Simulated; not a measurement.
Computed results, one entry a study.

```json
{"subject": "Lattice dynamics of SnAu2 (built on the sites of a database entry of HfAu2)", "lattice_ang": [[-1.8558, 1.8558, 4.2238], [1.8558, -1.8558, 4.2238], [1.8558, 1.8558, -4.2238]], "atoms": [["Sn", 1.0, 1.0, 1.0], ["Au", 0.668, 0.668, 0.0], ["Au", 0.332, 0.332, 0.0]], "method": "DFT PBEsol, scalar-relativistic, plane waves, PAW", "program": "unnamed code", "settings_of_one_run": "cutoff 420 eV, 16×16×16 k-mesh, 2×2×2 q-mesh, Methfessel-Paxton occupations, smearing width 0.2 eV", "cost": "5 runs, 5.7 min in all on 8 threads of Intel Xeon Platinum 8488C (Sapphire Rapids), shared host (the runs of this entry)", "notes": "The structure was built from a prototype and need not be the compound’s stable phase. The program’s warnings: eigensolver not converged, phonon interpolation lacks quadrupole term and vibrations at or below zero. With no gap, or one that is small against the smearing, the frequencies hang on the k mesh and the smearing, most of all near Kohn anomalies. Spin-orbit coupling is left out, which can matter for the heavy elements here. A phonon run warned that its eigensolver left some bands unconverged in a pass. The starting cell was built on a prototype and not taken from a measurement, so the phase need not exist. The q mesh stands for a supercell only 7.4 Å across, so branches between the solved wavevectors are rough. These are harmonic frequencies at zero temperature: anharmonic shifts, linewidths and thermal expansion are left out.", "results": {"space_group_after_relaxation_within_0p01_a": "I4/mmm", "volume_per_atom": "19.4 Å³", "electronic_character": "no gap on this mesh", "highest_optical_mode_at_the_zone_centre_no_lo_to_term": "139 cm⁻¹", "lowest_optical_zone_centre_mode": "72.8 cm⁻¹", "lowest_mode_on_the_q_mesh_acoustic_modes_at_gamma_apart": "28.8 cm⁻¹", "highest_frequency_on_the_path_or_at_a_solved_wavevector": "159 cm⁻¹", "imaginary_modes_on_the_2x2x2_q_mesh": "none"}}
```

[Logs are printed without paths, hosts, clocks, repeated set-up lines and the standing remarks that a program may print on its own settings, such as how far it seeks lower states.]

[Hosts, paths, dates, database ids (printed as entryN), source tags and the programs' standing remarks are cut or masked in the printed files.]
